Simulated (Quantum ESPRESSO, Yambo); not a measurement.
# ZrS2 (1T monolayer): G0W0 with Yambo, start to end, part 2 of 2

Aim: the G0W0 gap of ZrS2 (1T monolayer) on PBE, step by step.

Quantum ESPRESSO 7.5 and Yambo 5.3.0; PBE and many-body steps on it, plane waves. Known limits of the many-body steps: not at the basis limit; no spin-orbit coupling.

So far. Step 3 (Bands along the symmetry lines): The gap is 1.208 eV, −0.022 eV from the run before at this level. Step 4 (Empty states on the mesh, 6×6×1 mesh, 100 bands): On this mesh the gap is 1.208 eV.

## (5) Conversion and set-up

This step: Yambo 5.3.0; conversion and set-up on PBE, plane waves, norm-conserving pseudopotentials.

The states are converted to the many-body program's format and the q mesh is built.

Run with:

```console
$ (cd o/x.save; p2y > p2y.log; mv SAVE ../..); yambo > setup.log
```

The log of the run:

```text
 Yambo, version 5.3.0

 [02] CORE Variables Setup
 =========================

  [02.01] Unit cells
  ==================

  Cell kind             :  HCP
  Atoms in the cell     :  Zr  S
  number of Zr atoms    :  1
  number of S  atoms    :  2

  List of atomic masses
  Mass of Zr    :  91.22400
  Mass of S     :  32.06000

  List of atomic coordinates    : [cc]
  Zr1       :   0.00000   0.00000  15.11781  order 1
  S1       : -0.22259E-09   4.0249       17.851      order 2
  S2       :   3.48568   2.01246  12.38494  order 3

  Alat factors          :   6.97137   6.03738  30.23562 [a.u.]
  Direct lattice volume :   1272.58    [a.u.]
  Direct lattice vectors:  A[ 1 ]  A[ 2 ]  A[ 3 ]
   A[ 1 ]:   1.0000     -0.62601E-10   0.0000      [iru]
    6.9714     -0.37795E-09   0.0000      [cc]
   A[ 2 ]: -0.500000  1.000000  0.000000  [iru]
  -3.485683  6.037380  0.000000  [cc]
   A[ 3 ]:  0.000000  0.000000  1.000000  [iru]
    0.00000   0.00000  30.23562  [cc]

  Recip. lattice volume :  0.194919 [a.u.]
  Recip. lattice vectors:  B[ 1 ]  B[ 2 ]  B[ 3 ]
   B[ 1 ]:  1.000000  0.500000  0.000000  [iku]
   0.901285  0.520357 -0.000000  [cc]
   B[ 2 ]:  0.62601E-10   1.0000       0.0000      [iku]
   0.56421E-10   1.0407      -0.0000      [cc]
   B[ 3 ]:  0.000000  0.000000  1.000000  [iku]
  -0.000000 -0.000000  0.207807  [cc]

  [02.02] Symmetries
  ==================

  Inversion symmetry    : yes
  Spatial inversion     : yes
  Inversion index       :   7
  K-space Time-reversal : no
  Magnetic symmetries   : no
  Group table correct   : yes
  Symmetries units      :  [cc]

   [S  1]:   1.0000      0.40620E-26   0.0000      0.49509E-16   1.0000       0.0000       0.0000       0.0000       1.0000
   [S  2]:   1.0000     -0.10843E-09   0.0000     -0.62601E-10  -1.0000       0.0000       0.0000       0.0000      -1.0000
   [S  3]: -0.500000  0.866025  0.000000 -0.866025 -0.500000  0.000000  0.000000  0.000000  1.000000
[...]
[S 11]:  0.500000  0.866025  0.000000  0.866025 -0.500000  0.000000  0.000000  0.000000  1.000000
   [S 12]:  0.500000 -0.866025  0.000000 -0.866025 -0.500000  0.000000  0.000000  0.000000  1.000000

  [02.03] Reciprocal space
  ========================

  nG shells         :   3629
  nG charge         :   75831
  nG WFs            :  11819
  nC WFs            :   9571
  G-vecs. in first 80 shells:  [ Number ]
     1    3    5    7    9   11   17   29   41
    53   55   67   69   81   93   95  107  113
   125  137  139  151  163  175  177  189  195
[...]
787   799   801   825   837   849   861   873
  ...
  Shell energy in first 80 shells:  [ mHa ]
[...]
4232.02      4237.26      4325.37      4330.60      4568.11      4733.87      4773.57      4778.80      4848.81
    4858.19      4873.88      4895.48      4960.25      5068.21      5172.68      5219.36      5273.67      5275.41
[...]
K/Q-points units:
  rlu = crystal or reduced units; cc = cartesian coordinates; iku = interal k-units

  K [1]          [rlu]:  0.000000  0.000000  0.000000
         WF components:   9571
  K [2]          [rlu]:  0.27023E-27  0.16667       0.0000
         WF components:   9531
  K [3]          [rlu]:  0.54046E-27  0.33333       0.0000
         WF components:   9500
  K [4]          [rlu]:  0.88828E-26 -0.50000       0.0000
         WF components:   9430
  K [5]          [rlu]:  0.166667  0.166667  0.000000
         WF components:   9513
  K [6]          [rlu]:  0.166667  0.333333  0.000000
         WF components:   9468
  K [7]          [rlu]:  0.333333  0.333333  0.000000
         WF components:   9498

  [02.05] Energies & Occupations
  ==============================

  [X] === General ===
  [X] Electronic Temperature                        :  0.000000  0.000000 [eV K]
  [X] Bosonic    Temperature                        :  0.000000  0.000000 [eV K]
  [X] Finite Temperature mode                       : no
  [X] El. density                                   :  0.12727E+24 [cm-3]
  [X] Fermi Level                                   : -1.616071 [eV]

  [X] === Gaps and Widths ===
  [X] Conduction Band Min                           :  1.207987 [eV]
  [X] Valence Band Max                              :  0.000000 [eV]
  [X] Filled Bands                                  :  12
  [X] Empty Bands                                   :   13  100
  [X] Direct Gap                                    :  1.689272 [eV]
  [X] Direct Gap localized at k                     :  1
  [X] Indirect Gap                                  :  1.207987 [eV]
  [X] Indirect Gap between kpts                     :   1   4
  [X] Last valence band width                       :  1.504585 [eV]
  [X] 1st conduction band width                     :  1.169630 [eV]

  E @ K [1]:  [eV]
  -48.90545 -26.95781 -26.81258 -26.81258 -12.33709 -11.19355  -3.63835  -2.60316
[...]
occ @ K [1]
[...]
E @ K [2]:  [eV]
[...]
occ @ K [2]
[...]
E @ K [3]:  [eV]
[...]
occ @ K [3]
[...]
E @ K [4]:  [eV]
[...]
occ @ K [4]
[...]
E @ K [5]:  [eV]
[...]
occ @ K [5]
[...]
E @ K [6]:  [eV]
[...]
occ @ K [6]
[...]
E @ K [7]:  [eV]
[...]
occ @ K [7]
[...]
2.000000  2.000000  2.000000  2.000000  0.000000  0.000000  0.000000  0.000000
   0.000000  0.000000  0.000000  0.000000  0.000000  0.000000  0.000000  0.000000

 [03] Transferred momenta grid and indexing
 ==========================================

 IBZ Q-points                                      :   7
 BZ  Q-points                                      :   36

 K/Q-points units:
 rlu = crystal or reduced units; cc = cartesian coordinates; iku = interal k-units

 Q [1]          [rlu]:  0.000000  0.000000  0.000000
 Q [2]          [rlu]:  0.95280E-17  0.16667       0.0000
 Q [3]          [rlu]:  0.19056E-16  0.33333       0.0000
 Q [4]          [rlu]: -0.28584E-16 -0.50000       0.0000
 Q [5]          [rlu]:  0.166667  0.166667  0.000000
 Q [6]          [rlu]:  0.166667  0.333333  0.000000
 Q [7]          [rlu]:  0.333333  0.333333  0.000000

  [03.01] X indexes
  =================

   [03.01.01] Sigma indexes
   ========================

 [06] Game Over & Game summary
```

## (6) Screening and self-energy, 6×6×1 mesh, 100 bands, screening to 108.8 eV

Now the one-shot GW correction: screening in the RPA, then the self-energy of the levels asked for.

This step: G0W0 on PBE, plane waves, norm-conserving pseudopotentials.

Contents of gw1.in:

```
HF_and_locXC
gw0
dyson
ppa
em1d
rim_cut
rim_w
RandQpts= 3000000
RandGvec= 100 RL
CUTGeo= "slab z"
RandGvecW= 9 RL
EXXRLvcs= 58 Ry
VXCRLvcs= 232 Ry
Chimod= "HARTREE"
% BndsRnXp
 1 | 100 |
%
NGsBlkXp= 8 Ry
% LongDrXp
 1 | 1 | 0 |
%
% GbndRnge
 1 | 100 |
%
DysSolver= "n"
ExtendOut
PPAPntXp= 27.21138 eV
% QPkrange
 1 | 1 | 11 | 14 |
 4 | 4 | 11 | 14 |
%
```

Run with:

```console
$ OMP_NUM_THREADS=2 mpirun -n 4 yambo -F gw1.in -J gw1 -C gw1 > gw1.log
```

The log of the run:

```text
 Yambo, version 5.3.0

 [02] CORE Variables Setup
 =========================

  [... cell, symmetries and grids as in the set-up ...]

  [02.05] Energies & Occupations
  ==============================

  [X] === General ===
  [X] Electronic Temperature                        :  0.000000  0.000000 [eV K]
  [X] Bosonic    Temperature                        :  0.000000  0.000000 [eV K]
  [X] Finite Temperature mode                       : no
  [X] El. density                                   :  0.12727E+24 [cm-3]
  [X] Fermi Level                                   : -1.616071 [eV]

  [X] === Gaps and Widths ===
  [X] Conduction Band Min                           :  1.207987 [eV]
  [X] Valence Band Max                              :  0.000000 [eV]
  [X] Filled Bands                                  :  12
  [X] Empty Bands                                   :   13  100
  [X] Direct Gap                                    :  1.689272 [eV]
  [X] Direct Gap localized at k                     :  1
  [X] Indirect Gap                                  :  1.207987 [eV]
  [X] Indirect Gap between kpts                     :   1   4
  [X] Last valence band width                       :  1.504585 [eV]
  [X] 1st conduction band width                     :  1.169630 [eV]

 [03] Transferred momenta grid and indexing
 ==========================================

 IBZ Q-points                                      :   7
 BZ  Q-points                                      :   36

 K/Q-points units:
 rlu = crystal or reduced units; cc = cartesian coordinates; iku = interal k-units

 Q [1]          [rlu]:  0.000000  0.000000  0.000000
 Q [2]          [rlu]:  0.95280E-17  0.16667       0.0000
 Q [3]          [rlu]:  0.19056E-16  0.33333       0.0000
 Q [4]          [rlu]: -0.28584E-16 -0.50000       0.0000
 Q [5]          [rlu]:  0.166667  0.166667  0.000000
 Q [6]          [rlu]:  0.166667  0.333333  0.000000
 Q [7]          [rlu]:  0.333333  0.333333  0.000000

 [04] Coloumb potential Random Integration (RIM)
 ===============================================

 Performing RIM of v_slab

  [04.01] RIM initialization
  ==========================

  * Diagonal components only detected *

  8 x (sBL volume)        :  0.043315 [a.u.]
  sBZ random points       :  3000000
  Points outside the sBZ  :  24000829
  RL volume               :  0.194919 [a.u.]
  Integrated volume       :  0.194912 [a.u.]

  [04.02] RIM integrals
  =====================

  Gamma point sphere radius             :  0.040727 [a.u.]
  Points outside the sphere             :  2398884
  [Int_sBZ(q=0) 1/q^2]*(Vol_sBZ)^(-1/3) =:  7.554107
                                 should be <:  7.795600

  Summary of Coulomb integrals for non-metallic bands |Q|[au] RIM/Bare

  Q [1] 0.100000E-4 0.969022 * Q [2] 0.173452 1.029086
  Q [5] 0.300428 1.033038 * Q [3] 0.346905 1.028311
  Q [6] 0.458912 1.018885 * Q [4] 0.520357 1.015272
  Q [7] 0.600856 1.011520
  Non-periodic chartesian directions : none
  Optical renormalization            :  30.23562 [au]
  Polarizability dimension           : length

 [05] Coloumb potential CutOffslab
 =================================

 Cut directionsZ
 Slab Cutoff:Z
 Symmetry test passed : yes

 [06] Dipoles
 ============

  [06.01] Setup: observables and procedures
  =========================================

  [WARNING] [x,Vnl] slows the Dipoles computation. To neglect it rename the ns.kb_pp file

 [07] Dynamic Dielectric Matrix (PPA)
 ====================================

 [WR./gw1//ndb.pp]---------------------------------------------------------------
  Brillouin Zone Q/K grids (IBZ/BZ)                :    7   36    7   36
  RL vectors                                       :  11833 [WF]
  Coulomb cutoff potential                         : slab z
  Electronic Temperature                           :  0.000000 [K]
  Bosonic    Temperature                           :  0.000000 [K]
  PPA    diel. fun.  energies                      : Perdew, Burke & Ernzerhof(X)+Perdew, Burke & Ernzerhof(C)
  wavefunctions                                    : Perdew, Burke & Ernzerhof(X)+Perdew, Burke & Ernzerhof(C)
  Global Gauge                                     : length
  X matrix size                                    :   525
  X band range                                     :    1  100
  X e/h energy range                               : -1.000000 -1.000000 [eV]
  X Time ordering                                  : R
  X Hxc Kernel                                     : HARTREE
  X Drude frequency                                :  0.000000  0.000000
  X poles                                          :  100.0000 [o/o]
  RL vectors in the sum                            :  11833
  [r,Vnl] included                                 : yes
  Field direction                                  :  0.707107E-5  0.707107E-5   0.00000
  BZ energy Double Grid                            : no
  BZ energy DbGd points                            : 0
  BZ Q point size factor                           : -1.000000
  X Optical Averaged directions                    : none

 [08] Local Exchange-Correlation + Non-Local Fock
 ================================================

 [VXC] Plane waves :   75831
 [EXS] Plane waves :   9583

 QP @ state[ 1 ] K range:  1  1
 QP @ state[ 1 ] b range:  11  14
 QP @ state[ 2 ] K range:   4   4
 QP @ state[ 2 ] b range:  11  14

 [xc] Functional : Perdew, Burke & Ernzerhof(X)+Perdew, Burke & Ernzerhof(C)
 [xc] LIBXC used to calculate xc functional
  PP Number of Atomic Species                      :  2
  NLCC RL compoments                               :   75831
  PP Number of Atomic Species                      :  2
  NLCC RL compoments                               :   75831

 [xc] E_xc :  -10.43635 [Ha]
      E_xc :  -20.87270 [Ry]

  Local XC kind (lXC) : Perdew, Burke & Ernzerhof(X)+Perdew, Burke & Ernzerhof(C)
  Non-Local XC kind (nlXC) : Hartree-Fock

  Corrections @ K [1] :  [eV]
 <11|nlXC|11> = -15.89479 -0.17512E-16 <11|lXC|11> = -13.53558 -0.94408E-16
 <12|nlXC|12> = -15.89479  0.21117E-18 <12|lXC|12> = -13.53558  0.000000
 <13|nlXC|13> = -8.591597 -0.18724E-17 <13|lXC|13> = -13.98051  0.37763E-15
 <14|nlXC|14> = -8.591585 -0.35873E-17 <14|lXC|14> = -13.98051  0.18882E-15

  Corrections @ K [4] :  [eV]
 <11|nlXC|11> = -15.70093  0.21634E-18 <11|lXC|11> = -12.61017 -0.18882E-15
 <12|nlXC|12> = -16.08758  0.89661E-17 <12|lXC|12> = -13.17224  0.000000
 <13|nlXC|13> = -8.413615  0.73928E-19 <13|lXC|13> = -12.97818  0.94408E-16
 <14|nlXC|14> = -8.692662  0.13116E-17 <14|lXC|14> = -15.30924  0.000000

 [09] Dyson equation: Newton solver
 ==================================

  [09.01] RIM-W interpolation
  ===========================

  [WARNING] RIM-W works only for 2D semiconductors with slab cutoff
  Found compatible q grid: 2D
  q_min[ 1 ]:  0.16667      0.11043E-11   0.0000     [rlu]
   0.166667  0.083333  0.000000 [iku]
  q_min[ 2 ]:  0.95280E-17  0.16667       0.0000     [rlu]
   0.10433E-10  0.16667       0.0000     [iku]
  G-vectors :   9
  G-vectors loaded:   63
  Number of interpolated frequencies:  2

  Evaluating coefficients q = 0
  Evaluating coefficients q = 0

  [09.02] RIM-W integrals
  =======================

  8 x (sBL volume)        :  0.043315 [a.u.]
  sBZ random points       :  3000000
  Points outside the sBZ  :  24000829
  RL volume               :  0.194919 [a.u.]
  Integrated volume       :  0.194912 [a.u.]

  [09.03] RIM integrals
  =====================

  Comparison between head Wc = W - v averages: < Wc > [au] RIM-W/RIM

   < -Wc [Q = 1] > 0.330130E-1 0.415979E-4 * < -Wc [Q = 2] > 0.004774 0.004591
   < -Wc [Q = 3] > 0.861946E-3 0.844917E-3 * < -Wc [Q = 4] > 0.295469E-3 0.292471E-3
   < -Wc [Q = 5] > 0.001253 0.001223 * < -Wc [Q = 6] > 0.414562E-3 0.409769E-3
   < -Wc [Q = 7] > 0.199472E-3 0.198080E-3

  Comparison between head Wc = W - v averages: < Wc > [au] RIM-W/RIM

   < -Wc [G = 1,G`=0] > 0.330130E-1 0.415979E-4 * < -Wc [G = 2,G`=0] >-0.002136 0.000000
   < -Wc [G = 3,G`=0] >-0.002136 0.000000 * < -Wc [G = 4,G`=0] > 0.501533E-4  0.00000
   < -Wc [G = 5,G`=0] > 0.501343E-4  0.00000 * < -Wc [G = 6,G`=0] > 0.115215E-3  0.00000
   < -Wc [G = 7,G`=0] > 0.115249E-3  0.00000 * < -Wc [G = 8,G`=0] >-0.327881E-4  0.00000
   < -Wc [G = 9,G`=0] >-0.327937E-4  0.00000

 [10] G0W0 (W PPA)
 =================

 [  GW  ] Bands range     :    1  100
 [GW/PPA] G damping       :  0.100000 [eV]

 QP @ state[ 1 ] K range:  1  1
 QP @ state[ 1 ] b range:  11  14
 QP @ state[ 2 ] K range:   4   4
 QP @ state[ 2 ] b range:  11  14

  Sc/G bands                                       :    1  100
  Sc/G damping                                     :  0.100000 ev
  Sc bands terminator                              : no
  Sx RL components                                 :   9583

  QP @ state[ 1 ] K range                          :  1  1
  QP @ state[ 1 ] b range                          :  11  14
  QP @ state[ 2 ] K range                          :   4   4
  QP @ state[ 2 ] b range                          :  11  14
  GF energies kind                                 : Perdew, Burke & Ernzerhof(X)+Perdew, Burke & Ernzerhof(C)
  GF WF`s kind                                     : Perdew, Burke & Ernzerhof(X)+Perdew, Burke & Ernzerhof(C)
  Xs energies kind                                 : Perdew, Burke & Ernzerhof(X)+Perdew, Burke & Ernzerhof(C)
  Xs WF`s kind                                     : Perdew, Burke & Ernzerhof(X)+Perdew, Burke & Ernzerhof(C)

 [14] Game Over & Game summary
```

Numbers from this step:

| Property | Result |
| --- | --- |
| G0W0 gap on the points computed | 2.707 eV |
| starting gap on the mesh | 1.208 eV |
| k of the valence top | 0, 0, 0 |
| k of the conduction bottom | 0, -0.5, 0 |
| least direct G0W0 gap on the computed points | 3.399 eV |
| Z at the valence top | 0.7470 |
| Z at the conduction bottom | 0.7581 |

The gap on the mesh goes from 1.21 eV to 2.71 eV, a correction of +1.50 eV. The start differs from the 1.23 eV found before because the two sample other k points.

Limits: finite bands, cutoff and mesh; no spin-orbit coupling. v1 is the top filled band, c1 the lowest empty one. The levels before and after the correction (eV, zero at the valence-band top of each column):

```tsv
	conduction bottom	valence top
Kohn-Sham	1.21	0.00
G0W0	2.71	0.00
```

```tsv
	level	energy (eV)
Kohn-Sham	Γ v2-v1	0.000
Kohn-Sham	Γ c1-c2	1.689
Kohn-Sham	(0 -0.5 0) v2	-1.101
Kohn-Sham	(0 -0.5 0) v1	-0.927
Kohn-Sham	(0 -0.5 0) c1	1.208
Kohn-Sham	(0 -0.5 0) c2	3.352
G0W0	Γ v2-v1	0.000
G0W0	Γ c1-c2	3.399
G0W0	(0 -0.5 0) v2	-1.269
G0W0	(0 -0.5 0) v1	-1.033
G0W0	(0 -0.5 0) c1	2.707
G0W0	(0 -0.5 0) c2	5.292
```

## (7) Where the time went

Times are wall times on the hardware named with each run, good to a factor of about two.

```tsv
step	time	memory (GiB)
ground state	23 s	0.87
bands along the symmetry lines	11 s	0.72
empty states on the mesh	18 s	0.8
```

## (8) Results

| Property | Result |
| --- | --- |
| PBE gap | 1.21 eV, indirect |
| G0W0 gap on the mesh | 2.71 eV |
| GW settings | 6×6×1 mesh, 100 bands, screening to 108.8 eV, Godby-Needs plasmon pole |
| known limits | not at the basis limit; no spin-orbit coupling |

G0W0 moves the gap on the mesh from 1.21 eV to 2.71 eV (+1.50 eV), with Z of 0.75 and 0.76 at the edges. Only 2 of the mesh's irreducible points were corrected, so a valley elsewhere could overtake. The dearest step here is «screening and self-energy». Bands and cutoff are finite, so the gap is not at the basis limit. The miss can reach some tenths of an eV and take either sign; the mesh is an error of its own. In the G0W0 run levels were corrected at 2 k points alone, so a gap called «on the mesh» is the least over those, and an edge elsewhere would be missed. The many-body steps are scalar-relativistic: spin-orbit coupling is not in them.

[Paths, hosts, dates, memory and timing lines, banners, echoed tables and standing remarks are left out of the program output.]

[Logs are printed without paths, hosts, clocks, repeated set-up lines and the standing remarks that a program may print on its own settings, such as how far it seeks lower states.]

[Runs of the session that timed out or met a known fault of the program may be left out.]

[Hosts, paths, dates, database ids (printed as entryN), source tags and the programs' standing remarks are cut or masked in the printed files.]
